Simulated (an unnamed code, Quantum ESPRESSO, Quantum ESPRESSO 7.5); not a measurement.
## Band line-up of the InSb/MgTe(110) superlattice, 5 + 5 layers, a = 6.443 Å

How do the band edges meet in the InSb/MgTe(110) superlattice, 5 + 5 layers, a = 6.443 Å?

Main program and level: Quantum ESPRESSO 7.5; plane-wave DFT, LDA, GBRV ultrasoft pseudopotentials (cross-check by the unnamed code with PAW datasets).

This is a report of a sequence of runs, with most program output left out.

### 1. Starting point

The cell holds 20 atoms: 5 In, 5 Sb, 5 Mg and 5 Te. Cell: a = 6.443 Å, b = 4.556 Å, c = 22.779 Å, α = 90.0°, β = 90.0°, γ = 90.0°. Regions: InSb, 10 atoms (5 In and 5 Sb); MgTe, 10 atoms (5 Mg and 5 Te). The structure's axis is c.

### 2. The superlattice in the unnamed code, atoms held

The atoms stay on the ideal cubic sites, so that each half of the superlattice is the very crystal whose bulk edges are computed below.

Input file input.yaml:

```yaml
crystal:
  lattice:
    - [6.443, 0.0, 0.0]
    - [0.0, 4.5558889912, 0.0]
    - [0.0, 0.0, 22.7794449559]
  atoms:
    - { symbol: In, position: [0.0, 0.0, 0.0] }
    - { symbol: Sb, position: [0.25, 0.5, 0.0] }
    - { symbol: In, position: [0.5, 0.5, 0.1] }
    - { symbol: Sb, position: [0.75, 0.0, 0.1] }
    - { symbol: In, position: [0.0, 0.0, 0.2] }
    - { symbol: Sb, position: [0.25, 0.5, 0.2] }
    - { symbol: In, position: [0.5, 0.5, 0.3] }
    - { symbol: Sb, position: [0.75, 0.0, 0.3] }
    - { symbol: In, position: [0.0, 0.0, 0.4] }
    - { symbol: Sb, position: [0.25, 0.5, 0.4] }
    - { symbol: Mg, position: [0.5, 0.5, 0.5] }
    - { symbol: Te, position: [0.75, 0.0, 0.5] }
    - { symbol: Mg, position: [0.0, 0.0, 0.6] }
    - { symbol: Te, position: [0.25, 0.5, 0.6] }
    - { symbol: Mg, position: [0.5, 0.5, 0.7] }
    - { symbol: Te, position: [0.75, 0.0, 0.7] }
    - { symbol: Mg, position: [0.0, 0.0, 0.8] }
    - { symbol: Te, position: [0.25, 0.5, 0.8] }
    - { symbol: Mg, position: [0.5, 0.5, 0.9] }
    - { symbol: Te, position: [0.75, 0.0, 0.9] }
kpoints:
  mp_grid: { grid: [6, 8, 1] }
hamiltonian:
  xc: lda
scf:
  occupations: { method: fermi_dirac, width: 0.02 }
  convergence: { dr2_threshold: 1.0e-08 }
output:
  eigenvalues: true
  write_potential: true
  write_density: true
  volumetric_format: npy
checkpoint:
  write: relax.run
  compress: false
  write_wavefunctions: false
```

On the command line:

```sh
dft run input.yaml --threads 4 --pin off --max-ram 16384MiB --backend cpu --events-out ev --progress --plain --runs-dir out
```

Elapsed: 1.8 min, on 4 threads of Arm Neoverse V1, shared host; peak memory 3.1 GiB.

Numbers from this step:

```
free energy         : -102617.6668 eV
Fermi energy        : 6.475 eV
gap by band count   : 0.2647 eV
symmetry operations : 4
```

### 3. Ground state of bulk InSb

Each bulk is run alone at the common lattice constant, to place its band edges against its own mean potential.

Level of this step: plane-wave DFT, LDA, GBRV ultrasoft pseudopotentials (Quantum ESPRESSO 7.5).

System of this step: InSb, zinc blende at a = 6.443 Å. The structure is cubic, space group F-43m (No. 216). The conventional cell has a = 6.443 Å, b = 6.443 Å, c = 6.443 Å, α = 90.00°, β = 90.00°, γ = 90.00°. In has 4 Sb at 2.79 Å nearest. Sb has 4 In at 2.79 Å nearest. Farther neighbours are not listed.

Input file a.in:

```
&control
  prefix = 'a'
  outdir = './out'
  pseudo_dir = './pseudo'
  calculation = 'scf'
  tprnfor = .true.
/
&system
  ibrav = 0
  nat = 4
  ntyp = 2
  ecutwfc = 40
  ecutrho = 200
  occupations = 'smearing'
  smearing = 'fd'
  degauss = 0.002
/
&electrons
  conv_thr = 1e-07
  mixing_beta = 0.5
  electron_maxstep = 120
/
ATOMIC_SPECIES
  In  114.8180  in_lda_v1.4.uspp.F.UPF
  Sb  121.7600  sb_lda_v1.4.uspp.F.UPF
CELL_PARAMETERS angstrom
  6.44300000000000 0.00000000000000 0.00000000000000
  0.00000000000000 4.55588899118492 0.00000000000000
  0.00000000000000 0.00000000000000 4.55588899118492
ATOMIC_POSITIONS crystal
  In  0.000000000000 0.000000000000 0.000000000000
  Sb  0.250000000000 0.500000000000 0.000000000000
  In  0.500000000000 0.500000000000 0.500000000000
  Sb  0.750000000000 0.000000000000 0.500000000000
K_POINTS automatic
  6 8 8 0 0 0
```

On the command line:

```sh
OMP_NUM_THREADS=1 mpirun -n 4 pw.x -nk 4 -in a.in > a.out
```

Read from the output:

- free energy: -8644.8584 eV
- energy at zero smearing: -8644.8582 eV
- Fermi energy: 7.375 eV

The run needed 9 iterations to bring the estimated error under 1e-07 Ry.

### 4. Band structure of bulk InSb

A bands run reads the converged density and follows the path given under K_POINTS.

a.bands.in is the input of step 3 with these lines changed:

```diff
@@ -1,7 +1,6 @@
 &control
-  prefix = 'a'
+  prefix = 'a.bands'
   outdir = './out'
   pseudo_dir = './pseudo'
-  calculation = 'scf'
-  tprnfor = .true.
+  calculation = 'bands'
 /
@@ -16,2 +15,3 @@
   degauss = 0.002
+  nbnd = 36
 /
@@ -34,3 +34,9 @@
   Sb  0.750000000000 0.000000000000 0.500000000000
-K_POINTS automatic
-  6 8 8 0 0 0
+K_POINTS crystal_b
+6
+  0.0000000000 0.0000000000 0.0000000000 20
+  1.0000000000 0.0000000000 0.0000000000 1
+  0.0000000000 0.0000000000 0.0000000000 20
+  0.5000000000 0.0000000000 0.5000000000 1
+  0.0000000000 0.0000000000 0.0000000000 20
+  0.0000000000 0.5000000000 0.5000000000 1
```

On the command line:

```sh
cp -r out/a.save out/a.bands.save
cp out/a.xml out/a.bands.xml
OMP_NUM_THREADS=1 mpirun -n 4 pw.x -nk 4 -in a.bands.in > a.bands.out
```

Read from the output:

```
valence top, on the run's zero       : 7.350 eV
conduction bottom, on the run's zero : 7.350 eV
```

Band numbers count within the set of bands kept for display; the cell holds two formula units, so the X point along 001 folds onto the zone centre. The electronic bands at the labelled points (eV, zero at the Fermi level; # counts the bands kept):

| point | #3 | #4 | #5 | #6 | #7 | #8 | #9 | #10 |
| --- | --- | --- | --- | --- | --- | --- | --- | --- |
| L | -1.07 | -1.07 | -1.07 | -1.07 | 0.40 | 0.40 | 3.78 | 3.78 |
| halfway | -2.78 | -1.82 | -0.64 | -0.64 | 0.74 | 1.66 | 3.62 | 3.66 |
| Γ | -2.36 | -0.37 | -0.03 | -0.03 | -0.03 | 1.21 | 1.22 | 2.90 |
| halfway | -2.97 | -2.85 | -1.50 | -1.50 | 1.46 | 2.41 | 3.45 | 3.92 |
| X | -2.36 | -2.36 | -2.36 | -2.36 | 1.21 | 1.21 | 1.23 | 1.23 |

By band count these two levels touch or overlap: there is no gap, and they are no band edges.

### 5. Electrostatic potential of bulk InSb

plot_num = 11 writes the bare and Hartree potential, whose mean serves as the common reference.

Input file a.pot.in:

```
&inputpp
  prefix = 'a'
  outdir = './out'
  filplot = 'a.pot.dat'
  plot_num = 11
/
```

On the command line:

```sh
OMP_NUM_THREADS=1 mpirun -n 4 pp.x -in a.pot.in > a.pot.out
```

Electrostatic potential energy of an electron; zero at the Fermi level. Table of potential energy, planar mean by z:

z (Å), potential energy, planar mean (eV) and a bar from the least value:
```
     0.00      -9.10 
     0.11      -8.85 #
     0.23      -8.13 ###
     0.34      -7.03 ######
     0.46      -5.66 ##########
     0.57      -4.12 ###############
     0.68      -2.57 ####################
     0.80      -1.17 ########################
     0.91      -0.09 ###########################
     1.03       0.58 #############################
     1.25       0.58 #############################
     1.37      -0.09 ###########################
     1.48      -1.17 ########################
     1.59      -2.57 ####################
     1.71      -4.12 ###############
     1.82      -5.66 ##########
     1.94      -7.03 ######
     2.05      -8.13 ###
     2.16      -8.85 #
     2.28      -9.10 
     2.39      -8.85 #
     2.51      -8.13 ###
     2.62      -7.03 ######
     2.73      -5.66 ##########
     2.85      -4.12 ###############
     2.96      -2.57 ####################
     3.08      -1.17 ########################
     3.19      -0.09 ###########################
     3.42       0.81 ##############################
     3.53       0.58 #############################
     3.64      -0.09 ###########################
     3.76      -1.17 ########################
     3.87      -2.57 ####################
     3.99      -4.12 ###############
     4.10      -5.66 ##########
     4.21      -7.03 ######
     4.33      -8.13 ###
     4.44      -8.85 #
```

### 6. Planar and running averages of bulk InSb

average.x takes the planar mean and smooths it over a window of one repeat.

Input file a.avg.in:

```
1
a.pot.dat
1.0
40
3
8.6093824475
```

On the command line:

```sh
OMP_NUM_THREADS=1 average.x < a.avg.in > a.avg.out
```

Numbers from this step:

```
average.x's running mean over the crystal, on the run's own zero                  : 3.256 eV
mean potential by an exact Fourier window over the crystal, on the run's own zero : 3.256 eV
```

Electrostatic potential energy of an electron; zero at the Fermi level; window 4.5559 Å. The potential energy, running mean stays at -4.12 eV for z from 0 to 4.44 Å.

### 7. Self-consistent run of bulk MgTe

System of this step: MgTe, zinc blende at a = 6.443 Å. Symmetry: F-43m, No. 216, cubic system. Conventional cell: a = 6.443 Å, b = 6.443 Å, c = 6.443 Å, α = 90.00°, β = 90.00°, γ = 90.00°. Nearest to Mg lie 4 Te at 2.79 Å. Te has 4 Mg at 2.79 Å nearest. Farther neighbours and most contacts between anions are not listed.

Input file b.in:

```
&control
  prefix = 'b'
  outdir = './out'
  pseudo_dir = './pseudo'
  calculation = 'scf'
  tprnfor = .true.
/
&system
  ibrav = 0
  nat = 4
  ntyp = 2
  ecutwfc = 40
  ecutrho = 200
  occupations = 'smearing'
  smearing = 'fd'
  degauss = 0.002
/
&electrons
  conv_thr = 1e-07
  mixing_beta = 0.5
  electron_maxstep = 120
/
ATOMIC_SPECIES
  Mg  24.3050  mg_lda_v1.4.uspp.F.UPF
  Te  127.6000  te_lda_v1.uspp.F.UPF
CELL_PARAMETERS angstrom
  6.44300000000000 0.00000000000000 0.00000000000000
  0.00000000000000 4.55588899118492 0.00000000000000
  0.00000000000000 0.00000000000000 4.55588899118492
ATOMIC_POSITIONS crystal
  Mg  0.000000000000 0.000000000000 0.000000000000
  Te  0.250000000000 0.500000000000 0.000000000000
  Mg  0.500000000000 0.500000000000 0.500000000000
  Te  0.750000000000 0.000000000000 0.500000000000
K_POINTS automatic
  6 8 8 0 0 0
```

On the command line:

```sh
OMP_NUM_THREADS=1 mpirun -n 4 pw.x -nk 4 -in b.in > b.out
```

Numbers from this step:

| Property | Result |
| --- | --- |
| free energy | -4128.6877 eV |
| Fermi energy | 3.712 eV |

### 8. Band structure of bulk MgTe

b.bands.in is the input of step 7 with these lines changed:

```diff
@@ -1,7 +1,6 @@
 &control
-  prefix = 'b'
+  prefix = 'b.bands'
   outdir = './out'
   pseudo_dir = './pseudo'
-  calculation = 'scf'
-  tprnfor = .true.
+  calculation = 'bands'
 /
@@ -16,2 +15,3 @@
   degauss = 0.002
+  nbnd = 24
 /
@@ -34,3 +34,9 @@
   Te  0.750000000000 0.000000000000 0.500000000000
-K_POINTS automatic
-  6 8 8 0 0 0
+K_POINTS crystal_b
+6
+  0.0000000000 0.0000000000 0.0000000000 20
+  1.0000000000 0.0000000000 0.0000000000 1
+  0.0000000000 0.0000000000 0.0000000000 20
+  0.5000000000 0.0000000000 0.5000000000 1
+  0.0000000000 0.0000000000 0.0000000000 20
+  0.0000000000 0.5000000000 0.5000000000 1
```

On the command line:

```sh
cp -r out/b.save out/b.bands.save
cp out/b.xml out/b.bands.xml
OMP_NUM_THREADS=1 mpirun -n 4 pw.x -nk 4 -in b.bands.in > b.bands.out
```

This step gave:

- valence top, on the run's zero: 2.673 eV
- conduction bottom, on the run's zero: 4.904 eV
- gap by band count: 2.231 eV

Band numbers count within the set of bands kept for display; the cell holds two formula units, so the X point along 001 folds onto the zone centre. The electronic bands at the labelled points (eV, zero at the Fermi level, which the smearing puts inside the gap; v1 is the highest filled band, c1 the lowest empty one):

| point | v4 | v3 | v2 | v1 | c1 | c2 | c3 | c4 |
| --- | --- | --- | --- | --- | --- | --- | --- | --- |
| L | -1.46 | -1.46 | -1.46 | -1.46 | 2.02 | 2.02 | 4.38 | 4.38 |
| halfway | -2.55 | -1.89 | -1.27 | -1.27 | 2.26 | 2.51 | 4.12 | 4.67 |
| Γ | -2.24 | -1.04 | -1.04 | -1.04 | 1.19 | 1.63 | 2.34 | 4.34 |
| halfway | -2.96 | -2.52 | -1.73 | -1.73 | 2.79 | 3.03 | 3.40 | 4.52 |
| X | -2.24 | -2.24 | -2.24 | -2.24 | 1.63 | 1.63 | 2.34 | 2.34 |

### 9. Potential by pp.x of bulk MgTe

Input file b.pot.in:

```
&inputpp
  prefix = 'b'
  outdir = './out'
  filplot = 'b.pot.dat'
  plot_num = 11
/
```

On the command line:

```sh
OMP_NUM_THREADS=1 mpirun -n 4 pp.x -in b.pot.in > b.pot.out
```

### 10. Macroscopic average of bulk MgTe

Input file b.avg.in:

```
1
b.pot.dat
1.0
40
3
8.6093824475
```

On the command line:

```sh
OMP_NUM_THREADS=1 average.x < b.avg.in > b.avg.out
```

Numbers from this step:

- average.x's running mean over the crystal, on the run's own zero: 7.248 eV
- mean potential by an exact Fourier window over the crystal, on the run's own zero: 7.248 eV

### 11. Self-consistent run of the superlattice

The superlattice gives the step of the mean potential between the two crystals; (110) layers are neutral, so no field builds up.

System of this step: InSb/MgTe(110) superlattice, 5 + 5 layers, a = 6.443 Å. The cell holds 20 atoms: 5 In, 5 Sb, 5 Mg and 5 Te. Its edges and angles: a = 6.443 Å, b = 4.556 Å, c = 22.779 Å, α = 90.0°, β = 90.0°, γ = 90.0°. Regions: InSb, 10 atoms (5 In and 5 Sb); MgTe, 10 atoms (5 Mg and 5 Te). The structure's axis is c.

Input file ab.in:

```
&control
  prefix = 'ab'
  outdir = './out'
  pseudo_dir = './pseudo'
  calculation = 'scf'
  tprnfor = .true.
/
&system
  ibrav = 0
  nat = 20
  ntyp = 4
  ecutwfc = 40
  ecutrho = 200
  occupations = 'smearing'
  smearing = 'fd'
  degauss = 0.002
/
&electrons
  conv_thr = 1e-07
  mixing_beta = 0.5
  electron_maxstep = 120
/
ATOMIC_SPECIES
  In  114.8180  in_lda_v1.4.uspp.F.UPF
  Sb  121.7600  sb_lda_v1.4.uspp.F.UPF
  Mg  24.3050  mg_lda_v1.4.uspp.F.UPF
  Te  127.6000  te_lda_v1.uspp.F.UPF
CELL_PARAMETERS angstrom
  6.44300000000000 0.00000000000000 0.00000000000000
  0.00000000000000 4.55588899120000 0.00000000000000
  0.00000000000000 0.00000000000000 22.77944495590000
ATOMIC_POSITIONS crystal
  In  0.000000000000 0.000000000000 0.000000000000
  Sb  0.250000000000 0.500000000000 0.000000000000
  In  0.500000000000 0.500000000000 0.100000000000
  Sb  0.750000000000 0.000000000000 0.100000000000
  In  0.000000000000 0.000000000000 0.200000000000
  Sb  0.250000000000 0.500000000000 0.200000000000
  In  0.500000000000 0.500000000000 0.300000000000
  Sb  0.750000000000 0.000000000000 0.300000000000
  In  0.000000000000 0.000000000000 0.400000000000
  Sb  0.250000000000 0.500000000000 0.400000000000
  Mg  0.500000000000 0.500000000000 0.500000000000
  Te  0.750000000000 0.000000000000 0.500000000000
  Mg  0.000000000000 0.000000000000 0.600000000000
  Te  0.250000000000 0.500000000000 0.600000000000
  Mg  0.500000000000 0.500000000000 0.700000000000
  Te  0.750000000000 0.000000000000 0.700000000000
  Mg  0.000000000000 0.000000000000 0.800000000000
  Te  0.250000000000 0.500000000000 0.800000000000
  Mg  0.500000000000 0.500000000000 0.900000000000
  Te  0.750000000000 0.000000000000 0.900000000000
K_POINTS automatic
  6 8 1 0 0 0
```

On the command line:

```sh
OMP_NUM_THREADS=1 mpirun -n 4 pw.x -nk 2 -in ab.in > ab.out
```

Read from the output:

```
free energy             : -31933.3433 eV
energy at zero smearing : -31933.3432 eV
Fermi energy            : 5.773 eV
```

The run needed 25 iterations to bring the estimated error under 1e-07 Ry; the largest force on any atom, held or free, is 0.51 eV/Å.

### 12. Potential by pp.x of the superlattice

Input file ab.pot.in:

```
&inputpp
  prefix = 'ab'
  outdir = './out'
  filplot = 'ab.pot.dat'
  plot_num = 11
/
```

On the command line:

```sh
OMP_NUM_THREADS=1 mpirun -n 4 pp.x -in ab.pot.in > ab.pot.out
```

Electrostatic potential energy in the ca plane at fractional y = 0.000, with atoms of In and Sb and Te and Mg within 0.2 Å of it. With pseudopotentials it is smooth inside the atoms' cores, unlike the true potential.

Ten even steps from '0' (-66 eV) to '9' (24 eV), each cell a mean:
```
01467777764100257777776300146777777630146777
23566545666422466654566532356677767654566667
56664211466656666311356665666799986766677689
77763000267777775100046777776999997777777799
77763000267777775100046777776999997777777799
77765212467777776311357777777799986777777689
77776555677777777655677777777677767777777767
77777777777777777777777777777777777777777777
77777777777777777777777777777777777777777777
77777777777777777777777777777777777777777777
77777777777777777777777777777777777777777777
77777777777777777777777777777777777777777777
77777777777777777777777777777777777777777777
67777777777766777777777766777777777777777777
45677777776544577777777644467777777765667777
02467777775201367777776310246777777642256777
00367777764000157777775200036777777620036777
```
Columns run along c (16.0 Å, from fractional 0.00 to 0.70 of the cell; values clipped at the 3rd and 97th percentile), rows up along a (6.4 Å). Atoms in or near the plane, at fractional coordinates: In at (0.00, 0.00), Sb at (0.10, 0.75), In at (0.20, 0.00), Sb at (0.30, 0.75), In at (0.40, 0.00), Te at (0.50, 0.75), Mg at (0.60, 0.00), Te at (0.70, 0.75).

### 13. Macroscopic average of the superlattice

Input file ab.avg.in:

```
1
ab.pot.dat
1.0
200
3
8.6093824475
```

On the command line:

```sh
OMP_NUM_THREADS=1 average.x < ab.avg.in > ab.avg.out
```

Numbers from this step:

```
average.x's running mean in the InSb layers, on the run's own zero                  : 1.660 eV
slope of the running mean in the InSb layers                                        : -2.73e-5 eV/Å
mean potential by an exact Fourier window in the InSb layers, on the run's own zero : 1.660 eV
average.x's running mean in the MgTe layers, on the run's own zero                  : 8.835 eV
slope of the running mean in the MgTe layers                                        : -1.47e-4 eV/Å
mean potential by an exact Fourier window in the MgTe layers, on the run's own zero : 8.835 eV
```

Electrostatic potential energy of an electron; zero at the Fermi level; window 4.5559 Å. Table of potential energy, running mean by z:

| z (Å) | potential energy, running mean (eV) |
| --- | --- |
| 0.0 | -2.30 |
| 0.5 | -3.69 |
| 1.0 | -4.10 |
| 1.5 | -4.11 |
| 2.0 | -4.11 |
| 2.5 | -4.11 |
| 3.0 | -4.11 |
| 3.5 | -4.11 |
| 4.0 | -4.12 |
| 4.5 | -4.12 |
| 5.0 | -4.12 |
| 5.5 | -4.12 |
| 6.0 | -4.11 |
| 6.5 | -4.11 |
| 7.0 | -4.11 |
| 7.5 | -4.11 |
| 8.0 | -4.10 |
| 8.5 | -3.87 |
| 9.0 | -2.67 |
| 9.5 | -1.15 |
| 10.0 | -0.539 |
| 10.5 | -0.491 |
| 11.0 | 0.121 |
| 11.5 | 1.63 |
| 12.0 | 2.83 |
| 12.5 | 3.06 |
| 13.0 | 3.06 |
| 13.5 | 3.06 |
| 14.0 | 3.06 |
| 14.5 | 3.06 |
| 15.0 | 3.06 |
| 15.5 | 3.07 |
| 16.0 | 3.07 |
| 16.5 | 3.07 |
| 17.0 | 3.06 |
| 17.5 | 3.06 |
| 18.0 | 3.06 |
| 18.5 | 3.06 |
| 19.0 | 3.06 |
| 19.5 | 3.06 |
| 20.0 | 2.66 |
| 20.5 | 1.28 |
| 21.0 | -0.108 |
| 21.5 | -0.507 |
| 22.0 | -0.581 |
| 22.5 | -1.43 |

(Part 1 of 2 ends here.)

[Logs are printed without paths, hosts, clocks, repeated set-up lines and the standing remarks that a program may print on its own settings, such as how far it seeks lower states.]

[Hosts, paths, dates, database ids (printed as entryN), source tags and the programs' standing remarks are cut or masked in the printed files.]

[Maps of the electrostatic potential energy from the unnamed code leave out the sawtooth potential of an applied field or a dipole correction, so their vacuum need not be flat; planar profiles and work functions include it.]
